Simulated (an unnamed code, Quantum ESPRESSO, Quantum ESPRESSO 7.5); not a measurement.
**The work function of Ta(100), 5 layers, one monolayer of Al on top sites, level by level**

Aim: the work function of each face of Ta(100), 5 layers, one monolayer of Al on top sites, and how it moves with functional, pseudopotentials and boundary condition.

Main program and level: Quantum ESPRESSO 7.5; plane-wave DFT, PBE, GBRV ultrasoft pseudopotentials (geometry and cross-check by the unnamed code with PAW datasets; geometry under PBE).

## (1) Set-up

The cell holds 6 atoms: 5 Ta and 1 Al. Cell: a = 3.310 Å, b = 3.310 Å, c = 25.620 Å, α = 90.0°, β = 90.0°, γ = 90.0°. It derives from Ta. Vacuum lies along c.

## (2) Relaxation with the unnamed code

A relaxation in the unnamed code fixes the structure of this slab for the runs on it.

Contents of input.yaml:

```yaml
crystal:
  lattice:
    - [3.31, 0.0, 0.0]
    - [0.0, 3.31, 0.0]
    - [0.0, 0.0, 25.62]
  atoms:
    - { symbol: Ta, position: [0.0, 0.0, 0.3239656518] }
    - { symbol: Ta, position: [0.5, 0.5, 0.3885636222] }
    - { symbol: Ta, position: [0.0, 0.0, 0.4531615925] }
    - { symbol: Ta, position: [0.5, 0.5, 0.5177595628] }
    - { symbol: Ta, position: [0.0, 0.0, 0.5823575332] }
    - { symbol: Al, position: [0.0, 0.0, 0.6959406714] }
kpoints:
  mp_grid: { grid: [8, 8, 1] }
hamiltonian:
  xc: pbe
scf:
  occupations: { method: fermi_dirac, width: 0.1 }
  convergence: { dr2_threshold: 1.0e-08 }
efield:
  axis: 3
  dipole_correction: true
  ramp_position: 0.97
  ramp_width: 0.04
relax:
  f_tol: 0.01
  constraints: [{ sites: [0, 1, 2] }]
output:
  write_potential: true
  write_density: true
  volumetric_format: npy
```

Command:

```console
dft run input.yaml --threads 4 --pin off --max-ram 8192MiB --backend cpu --events-out ev --progress --plain --runs-dir out
```

Numbers of over 12 decimals in the logs are rounded to 6 here.

The log of the run:

```text
Engine: dft, aarch64-unknown-linux-gnu
Pseudopotentials: kind: paw
Pseudopotential: Ta, paw, valence charge 13, recommended cutoff 420 eV (normal), Ta.paw
Pseudopotential: Al, paw, valence charge 3, recommended cutoff 420 eV (normal), Al.paw
Functional definition: PBE
  parameter kappa = 0.804
  parameter beta = 0.066725
  exchange = pbe_x(kappa = kappa, mu = beta*pi^2/3)
  correlation = pbe_c(beta = beta)
Crystal: 6 atoms, lattice volume = 280.695 Å³
Basis set: ecut = 420 eV, 5549 PW (Γ), exchange–correlation on 48×48×360 points (8 copies of the dense FFT grid, shifted against one another)
Bands: 41, of which v1, the nominal top of the filled ones, is band 34 counted from 1 (33 counted from 0)
Symmetry: 8 space group operations
Space group: P4mm (ITA 99), of the structure as read, at distance tolerance 6.5e-5 Å
k-points: 15 of 64
Non-local potential: Ta, projectors of the file, l = 0: 3, l = 1: 2, l = 2: 2, l = 3: 1
Non-local potential: Al, projectors of the file, l = 0: 2, l = 1: 2, l = 2: 1
PAW form: soft (Blöchl's): semilocal exchange-correlation on the pseudo side does not see the compensation charge
PAW one-centre angular grid: Ta, 590 points (default); XC on 64 Gauss nodes
PAW one-centre angular grid: Al, 110 points (default); XC on 64 Gauss nodes
Initial density: superposition of atomic densities (neutral atoms: chi_scale 0, normalization atom), corrected by the library's trained network
Initial wavefunctions: pseudopotential atomic-orbital guess
Functional: x = pbe(κ = 0.804, μ = 0.219515), c = pbe(β = 0.066725)
SCF iter   1: F=—  HF=-50194.507627 eV  |F-HF|=—  |Δ(HF+E_count)|=         —  Δρ=6.58e-3  dr2=2.41e0  ethr=1.77e-3  p=-0.031 e·Å  D=-2.00e-2 V/Å  ΔV_dip=0.51 eV  dr2_dipole=2.56e-1  V_vac-E_F(+/−)=4.55/4.03 eV  ⟨swp⟩=9.5  Hψ=2975  notcnv=0
efield: sawtooth ramp at fractional position 0.9700 (set: `efield.ramp_position`, or a place that a band, a saddle search or an elastic batch's reference lends), width 0.0400; the density the first Hamiltonian is built on has a dipole p = -0.031 e·Å; the dipole correction subtracts the counter field D = -2.00e-2 V/Å, which shifts the + side's vacuum level by +0.51 eV against the − side's; the planar-averaged density in the ramp window peaks in size at 3.8e-5 e/Å³
preconditioner: auto → LDOS  [metal: Δε(μ)=0.011 eV  Ē_g=3.361 eV  σ=0.100 eV  W_gap=0.03  n_scr=52 (ndim 8)  ℏωp=11.7 eV  f_vac=0.474  D(μ)=7.42/eV (n_scr^D=52)  β→1.0]
SCF iter   2: F=—  HF=-50194.437664 eV  |F-HF|=—  |Δ(HF+E_count)|=   7.00e-2  Δρ=2.51e-3  dr2=1.29e-1  ethr=1.77e-3  p=-0.026 e·Å  D=-1.68e-2 V/Å  ΔV_dip=0.43 eV  dr2_dipole=2.28e-5  V_vac-E_F(+/−)=4.31/3.88 eV  ⟨swp⟩=2.9  Hψ=797  notcnv=0
SCF iter   3: F=—  HF=-50194.434357 eV  |F-HF|=—  |Δ(HF+E_count)|=   3.31e-3  Δρ=6.39e-4  dr2=9.14e-3  ethr=1.89e-4  p=-0.022 e·Å  D=-1.42e-2 V/Å  ΔV_dip=0.36 eV  dr2_dipole=1.71e-4  V_vac-E_F(+/−)=4.31/3.95 eV  ⟨swp⟩=2.8  Hψ=810  notcnv=0
SCF iter   4: F=—  HF=-50194.434078 eV  |F-HF|=—  |Δ(HF+E_count)|=   2.80e-4  Δρ=1.56e-4  dr2=2.73e-4  ethr=1.34e-5  p=-0.020 e·Å  D=-1.32e-2 V/Å  ΔV_dip=0.34 eV  dr2_dipole=1.56e-4  V_vac-E_F(+/−)=4.28/3.95 eV  ⟨swp⟩=2.1  Hψ=790  notcnv=0
SCF iter   5: F=—  HF=-50194.434101 eV  |F-HF|=—  |Δ(HF+E_count)|=   2.39e-5  Δρ=5.57e-5  dr2=3.47e-5  ethr=4.02e-7  p=-0.019 e·Å  D=-1.22e-2 V/Å  ΔV_dip=0.31 eV  dr2_dipole=3.62e-6  V_vac-E_F(+/−)=4.27/3.96 eV  ⟨swp⟩=2.7  Hψ=942  notcnv=0
SCF iter   6: F=—  HF=-50194.434101 eV  |F-HF|=—  |Δ(HF+E_count)|=   7.61e-7  Δρ=1.91e-5  dr2=2.80e-6  ethr=5.10e-8  p=-0.018 e·Å  D=-1.19e-2 V/Å  ΔV_dip=0.30 eV  dr2_dipole=2.66e-7  V_vac-E_F(+/−)=4.27/3.96 eV  ⟨swp⟩=2.1  Hψ=933  notcnv=0
SCF iter   7: F=—  HF=-50194.434168 eV  |F-HF|=—  |Δ(HF+E_count)|=   6.71e-5  Δρ=5.13e-6  dr2=2.47e-7  ethr=4.12e-9  p=-0.018 e·Å  D=-1.17e-2 V/Å  ΔV_dip=0.30 eV  dr2_dipole=6.96e-10  V_vac-E_F(+/−)=4.26/3.97 eV  ⟨swp⟩=2.6  Hψ=1083  notcnv=0
SCF iter   8: F=—  HF=-50194.434168 eV  |F-HF|=—  |Δ(HF+E_count)|=   4.87e-8  Δρ=1.68e-6  dr2=2.45e-8  ethr=3.63e-10  p=-0.018 e·Å  D=-1.16e-2 V/Å  ΔV_dip=0.30 eV  dr2_dipole=3.91e-9  V_vac-E_F(+/−)=4.26/3.97 eV  ⟨swp⟩=2.1  Hψ=1046  notcnv=0
SCF iter   9: F=-50194.434168 eV  HF=-50194.434168 eV  |F-HF|=2.87e-9  |Δ(HF+E_count)|=   1.99e-8  Δρ=7.86e-7  dr2=5.03e-9  ethr=1.47e-11  p=-0.018 e·Å  D=-1.16e-2 V/Å  ΔV_dip=0.30 eV  dr2_dipole=7.27e-11  V_vac-E_F(+/−)=4.26/3.97 eV  ⟨swp⟩=11.4  Hψ=4643  notcnv=0
SCF 1 converged in 9 iterations: F = -50194.434168 eV  dr2 = 5.03e-9
  greatest PAW one-centre occupation: 0.999 electrons in one spin orbital (limit 2), on the Ta atom at site 3 (counted from 0), in its partial waves of l = 0
relax step   1: F+E_penalty+E_count = -50194.43416789 eV  Δ(F+E_penalty+E_count) = +0.000e0 eV  max|allowed force component| = 9.228e-1 eV/Å  Δτ_max = 0.0000 Å  (9 SCF iters, accepted)
Initial density: handed on by an earlier stage of this run
Initial wavefunctions: those handed on with the density
SCF iter   1: F=—  HF=-50194.723179 eV  |F-HF|=—  |Δ(HF+E_count)|=         —  Δρ=1.47e-2  dr2=6.69e0  ethr=3.10e-3  p=-0.018 e·Å  D=-1.16e-2 V/Å  ΔV_dip=0.30 eV  dr2_dipole=8.67e-1  V_vac-E_F(+/−)=4.36/4.07 eV  ⟨swp⟩=6.7  Hψ=1786  notcnv=0
efield: sawtooth ramp at fractional position 0.9700 (set: `efield.ramp_position`, or a place that a band, a saddle search or an elastic batch's reference lends), width 0.0400; the density the first Hamiltonian is built on has a dipole p = -0.018 e·Å; the dipole correction subtracts the counter field D = -1.16e-2 V/Å, which shifts the + side's vacuum level by +0.30 eV against the − side's; the planar-averaged density in the ramp window peaks in size at 3.1e-6 e/Å³
preconditioner: auto → LDOS  [metal: Δε(μ)=0.025 eV  Ē_g=3.399 eV  σ=0.100 eV  W_gap=0.06  n_scr=52 (ndim 8)  ℏωp=11.7 eV  f_vac=0.481  D(μ)=6.19/eV (n_scr^D=36)  β→1.0]
SCF iter   2: F=—  HF=-50194.465159 eV  |F-HF|=—  |Δ(HF+E_count)|=   2.58e-1  Δρ=5.81e-3  dr2=5.18e-1  ethr=3.10e-3  p=-0.015 e·Å  D=-9.76e-3 V/Å  ΔV_dip=0.25 eV  dr2_dipole=3.39e-3  V_vac-E_F(+/−)=4.25/4.00 eV  ⟨swp⟩=3.1  Hψ=973  notcnv=0
SCF iter   3: F=—  HF=-50194.433819 eV  |F-HF|=—  |Δ(HF+E_count)|=   3.13e-2  Δρ=2.00e-3  dr2=6.10e-2  ethr=7.62e-4  p=-0.016 e·Å  D=-1.04e-2 V/Å  ΔV_dip=0.27 eV  dr2_dipole=1.55e-3  V_vac-E_F(+/−)=4.25/3.99 eV  ⟨swp⟩=2.5  Hψ=943  notcnv=0
SCF iter   4: F=—  HF=-50194.428285 eV  |F-HF|=—  |Δ(HF+E_count)|=   5.53e-3  Δρ=4.07e-4  dr2=2.87e-3  ethr=8.97e-5  p=-0.016 e·Å  D=-1.05e-2 V/Å  ΔV_dip=0.27 eV  dr2_dipole=9.99e-5  V_vac-E_F(+/−)=4.24/3.97 eV  ⟨swp⟩=2.1  Hψ=842  notcnv=0
[...]
SCF iter   4: F=—  HF=-50194.506110 eV  |F-HF|=—  |Δ(HF+E_count)|=   2.48e-3  Δρ=4.90e-4  dr2=6.09e-3  ethr=4.58e-5  p=-0.017 e·Å  D=-1.09e-2 V/Å  ΔV_dip=0.28 eV  dr2_dipole=2.65e-4  V_vac-E_F(+/−)=4.25/3.97 eV  ⟨swp⟩=1.9  Hψ=758  notcnv=0
SCF iter   5: F=—  HF=-50194.505912 eV  |F-HF|=—  |Δ(HF+E_count)|=   1.99e-4  Δρ=9.52e-5  dr2=2.30e-4  ethr=8.95e-6  p=-0.017 e·Å  D=-1.12e-2 V/Å  ΔV_dip=0.29 eV  dr2_dipole=4.44e-5  V_vac-E_F(+/−)=4.25/3.97 eV  ⟨swp⟩=1.8  Hψ=677  notcnv=0
SCF iter   6: F=—  HF=-50194.505928 eV  |F-HF|=—  |Δ(HF+E_count)|=   1.67e-5  Δρ=2.60e-5  dr2=5.34e-6  ethr=3.39e-7  p=-0.017 e·Å  D=-1.11e-2 V/Å  ΔV_dip=0.29 eV  dr2_dipole=2.45e-9  V_vac-E_F(+/−)=4.25/3.97 eV  ⟨swp⟩=2.4  Hψ=927  notcnv=0
SCF iter   7: F=—  HF=-50194.505982 eV  |F-HF|=—  |Δ(HF+E_count)|=   5.40e-5  Δρ=7.03e-6  dr2=6.89e-7  ethr=7.85e-9  p=-0.017 e·Å  D=-1.11e-2 V/Å  ΔV_dip=0.29 eV  dr2_dipole=2.28e-7  V_vac-E_F(+/−)=4.25/3.97 eV  ⟨swp⟩=2.7  Hψ=1074  notcnv=0
SCF iter   8: F=—  HF=-50194.505982 eV  |F-HF|=—  |Δ(HF+E_count)|=   8.43e-8  Δρ=2.39e-6  dr2=5.34e-8  ethr=1.01e-9  p=-0.017 e·Å  D=-1.11e-2 V/Å  ΔV_dip=0.29 eV  dr2_dipole=3.47e-9  V_vac-E_F(+/−)=4.25/3.97 eV  ⟨swp⟩=2.0  Hψ=816  notcnv=0
SCF iter   9: F=-50194.505982 eV  HF=-50194.505982 eV  |F-HF|=8.00e-10  |Δ(HF+E_count)|=   1.02e-8  Δρ=5.98e-7  dr2=2.74e-9  ethr=1.47e-11  p=-0.017 e·Å  D=-1.11e-2 V/Å  ΔV_dip=0.29 eV  dr2_dipole=3.50e-10  V_vac-E_F(+/−)=4.25/3.97 eV  ⟨swp⟩=11.2  Hψ=4675  notcnv=0
SCF 3 converged in 9 iterations: F = -50194.505982 eV  dr2 = 2.74e-9
relax step   3: F+E_penalty+E_count = -50194.50598246 eV  Δ(F+E_penalty+E_count) = -7.181e-2 eV  max|allowed force component| = 1.863e-1 eV/Å  Δτ_max = 0.0968 Å  (9 SCF iters, accepted)
[...]
relax step   4: F+E_penalty+E_count = -50194.52100831 eV  Δ(F+E_penalty+E_count) = -1.503e-2 eV  max|allowed force component| = 8.871e-2 eV/Å  Δτ_max = 0.0975 Å  (8 SCF iters, accepted)
[...]
relax step   5: F+E_penalty+E_count = -50194.52248887 eV  Δ(F+E_penalty+E_count) = -1.481e-3 eV  max|allowed force component| = 1.065e-2 eV/Å  Δτ_max = 0.0384 Å  (7 SCF iters, accepted)
SCF iter   1: F=—  HF=-50194.522431 eV  |F-HF|=—  |Δ(HF+E_count)|=         —  Δρ=7.03e-5  dr2=1.04e-4  ethr=3.30e-7  p=-0.017 e·Å  D=-1.09e-2 V/Å  ΔV_dip=0.28 eV  dr2_dipole=9.55e-7  V_vac-E_F(+/−)=4.25/3.97 eV  ⟨swp⟩=2.0  Hψ=1039  notcnv=0
efield: sawtooth ramp at fractional position 0.9700 (set: `efield.ramp_position`, or a place that a band, a saddle search or an elastic batch's reference lends), width 0.0400; the density the first Hamiltonian is built on has a dipole p = -0.017 e·Å; the dipole correction subtracts the counter field D = -1.09e-2 V/Å, which shifts the + side's vacuum level by +0.28 eV against the − side's; the planar-averaged density in the ramp window peaks in size at 3.3e-6 e/Å³
preconditioner: auto → LDOS  [metal: Δε(μ)=0.052 eV  Ē_g=3.377 eV  σ=0.100 eV  W_gap=0.13  n_scr=52 (ndim 8)  ℏωp=11.7 eV  f_vac=0.483  D(μ)=6.97/eV (n_scr^D=44)  β→1.0]
SCF iter   2: F=—  HF=-50194.522420 eV  |F-HF|=—  |Δ(HF+E_count)|=   1.08e-5  Δρ=2.22e-5  dr2=6.25e-6  ethr=1.52e-7  p=-0.017 e·Å  D=-1.09e-2 V/Å  ΔV_dip=0.28 eV  dr2_dipole=5.67e-8  V_vac-E_F(+/−)=4.25/3.97 eV  ⟨swp⟩=1.3  Hψ=739  notcnv=0
SCF iter   3: F=—  HF=-50194.522496 eV  |F-HF|=—  |Δ(HF+E_count)|=   7.59e-5  Δρ=1.28e-5  dr2=1.76e-6  ethr=9.19e-9  p=-0.017 e·Å  D=-1.09e-2 V/Å  ΔV_dip=0.28 eV  dr2_dipole=1.50e-8  V_vac-E_F(+/−)=4.25/3.97 eV  ⟨swp⟩=2.1  Hψ=1018  notcnv=0
SCF iter   4: F=—  HF=-50194.522496 eV  |F-HF|=—  |Δ(HF+E_count)|=   8.66e-8  Δρ=2.24e-6  dr2=4.23e-8  ethr=2.58e-9  p=-0.017 e·Å  D=-1.09e-2 V/Å  ΔV_dip=0.28 eV  dr2_dipole=3.05e-9  V_vac-E_F(+/−)=4.25/3.97 eV  ⟨swp⟩=2.0  Hψ=1010  notcnv=0
SCF iter   5: F=-50194.522496 eV  HF=-50194.522496 eV  |F-HF|=3.93e-9  |Δ(HF+E_count)|=   1.65e-8  Δρ=5.36e-7  dr2=1.16e-9  ethr=1.47e-11  p=-0.017 e·Å  D=-1.09e-2 V/Å  ΔV_dip=0.28 eV  dr2_dipole=1.17e-11  V_vac-E_F(+/−)=4.25/3.97 eV  ⟨swp⟩=11.4  Hψ=4595  notcnv=0
SCF 6 converged in 5 iterations: F = -50194.522496 eV  dr2 = 1.16e-9
relax step   6: F+E_penalty+E_count = -50194.52249607 eV  Δ(F+E_penalty+E_count) = -7.198e-6 eV  max|allowed force component| = 1.034e-3 eV/Å  Δτ_max = 0.0013 Å  (5 SCF iters, accepted)
NSCF: frozen V_eff on 15 k-points
the band table was solved once a step of the walk had ended and its energy, with any forces and stress, was formed, with the checks that follow a solve (2989 applications of the Hamiltonian). They found nothing against the state; the energy, forces and stress were not computed again (output.eigenvalues in the input reference)
WARN: The output density's exchange-correlation potential varies sharply where the density is thin. Do not read a vacuum level from v_tot or v_xc, or from such a field of the output density. On a cell that repeats whose density bears no net charge and no dipole along the vacuum's axis use v_es (v_loc + v_h of the components); under efield.dipole_correction with no amplitude use v_es + v_field, which holds any externa [...]
SCF converged after 5 iterations
Free energy (F): -50194.522496 eV
Harris-Foulkes:  -50194.522496 eV  (|F-HF|=3.93e-9)
Internal energy: -50194.294194 eV  (E = F + TS)
E sigma→0 (E₀):  -50194.408345 eV
Entropy (-TS):   -0.228302 eV (-38.050 meV/atom)
Fermi energy:    4.149927 eV
Dipole field:    D = -0.010938 V/Å  (p = -0.016968 e·Å, saw-weighted, corrected)
Work function:   Φ+ = 4.2542 eV   Φ− = 3.9739 eV
Levels:          The Fermi level and band energies are counted from a zero that moves with the ramp; work functions are not
--- Per-component energies (eV) ---
  E_band       = -1476.929518
  E_kinetic    = 1837.369371
  E_local      = -72334.131863  (includes V_loc(G=0)·N_el)
  E_nonlocal   = 84.910637
  E_hartree    = 35269.799150
  E_xc         = -1123.435790
  E_vxc        = -1037.652638  (∫ρ·V_xc dr)
  E_paw        = -42449.065479  (= ΣΔE_a)
  E_vpaw       = -566.506862  (= ΣTr[D̂ρ^β])
  E_aug_tail   = 0.000728  (compensation charges beyond the density's cutoff)
  E_efield     = 0.000093  (sawtooth field / dipole correction)
  E_vefield    = -0.520708  (∫n·V_field dr)
  E_ewald      = 28520.258959
  E_smearing   = -0.228302  (= −TS)
  E_closure    = -0.000000  (closes the sum)
  Σ components = -50194.522496   (vs F -50194.522496, Δ=0.00e0)
--- Forces (eV/Å), atoms counted from 1 ---
  atom   1  Ta    -0.00000000     0.00000000     1.33355870
  atom   2  Ta    -0.00000000     0.00000000    -1.43353254
  atom   3  Ta    -0.00000000     0.00000000     0.09954714
  atom   4  Ta     0.00000000     0.00000000     0.00103416
  atom   5  Ta     0.00000000     0.00000000    -0.00069532
  atom   6  Al     0.00000000     0.00000000     0.00006911
  max |Σ_I F_I| component: 1.87e-5 eV/Å
--- Band table (eV; the first three rows and the last of 15) ---
  k-point 0: bands = [... 30 lower, 4.0672, 4.6031, 4.6031, 4.7906, 4.7906, 4.8137, 5.1849, 5.2710, ... 3 higher]
  k-point 1: bands = [... 30 lower, 3.9478, 4.1138, 4.2153, 4.3444, 4.8264, 4.8756, 4.9267, 5.0484, ... 3 higher]
  k-point 2: bands = [... 30 lower, 3.3676, 3.5311, 3.8473, 4.2640, 4.2906, 4.5662, 4.7085, 5.3872, ... 3 higher]
  k-point 14: bands = [... 30 lower, 2.8746, 2.8881, 3.8505, 3.8505, 4.6471, 4.6471, 6.2424, 6.2949, ... 3 higher]
--- Relaxed structure (6 steps of the walk, 5 accepted, 0 SCFs on fresh bases) ---
  F+E_penalty+E_count = -50194.52249607 eV   max|allowed force component| = 1.034e-3 eV/Å
  atoms:
    - { symbol: Ta, position: [0.0, 0.0, 0.323966] }
    - { symbol: Ta, position: [0.5, 0.5, 0.3885636222] }
    - { symbol: Ta, position: [0.0, 0.0, 0.453162] }
    - { symbol: Ta, position: [0.5, 0.5, 0.518754] }
    - { symbol: Ta, position: [0, 0.0, 0.577139] }
    - { symbol: Al, position: [0, 0.0, 0.686887] }
```

It took 17 s on 4 threads of Arm Neoverse V2, shared host; peak memory 0.63 GiB; 68 s of CPU time.

The steps of the relaxation:

| step | energy less that of the first step (eV) | largest force component (eV/Å) |
| --- | --- | --- |
| 1 | 0.0000 | 0.9228 |
| 2 | 0.0060 | 1.4700 |
| 3 | -0.0718 | 0.1863 |
| 4 | -0.0868 | 0.0887 |
| 5 | -0.0883 | 0.0107 |
| 6 | -0.0883 | 0.0010 |

Relaxation step 2 was tried and not accepted.

The atoms that moved most (Å):

| atom | dx | dy | dz | length |
| --- | --- | --- | --- | --- |
| Al6 | 0.000 | 0.000 | -0.232 | 0.232 |
| Ta5 | 0.000 | 0.000 | -0.134 | 0.134 |
| Ta4 | 0.000 | 0.000 | 0.025 | 0.025 |

Final coordinates:

```xyz
6
Lattice="3.3100 0.0000 0.0000 0.0000 3.3100 0.0000 0.0000 0.0000 25.6200" Properties=species:S:1:pos:R:3
Ta    0.0000    0.0000    8.3000
Ta    1.6550    1.6550    9.9550
Ta    0.0000    0.0000   11.6100
Ta    1.6550    1.6550   13.2905
Ta    0.0000    0.0000   14.7863
Al    0.0000    0.0000   17.5981
```

The relaxation lowers the energy by 15 meV an atom. Held were the atoms numbered 1, 2 and 3; the forces quoted are those on the free ones.

Read from the output:

```
free energy                     : -50194.5225 eV
energy at zero smearing         : -50194.4083 eV
smearing term TS                : 0.2283 eV
Fermi energy                    : 4.150 eV
symmetry operations             : 8
work function of the upper face : 4.254 eV
work function of the lower face : 3.974 eV
dipole along the normal         : -0.01697 e·Å
```

(Continued in part 2 of 6.)

[Logs are printed without paths, hosts, clocks, repeated set-up lines and the standing remarks that a program may print on its own settings, such as how far it seeks lower states.]

[Hosts, paths, dates, database ids (printed as entryN), source tags and the programs' standing remarks are cut or masked in the printed files.]

[Maps of the electrostatic potential energy from the unnamed code leave out the sawtooth potential of an applied field or a dipole correction, so their vacuum need not be flat; planar profiles and work functions include it.]
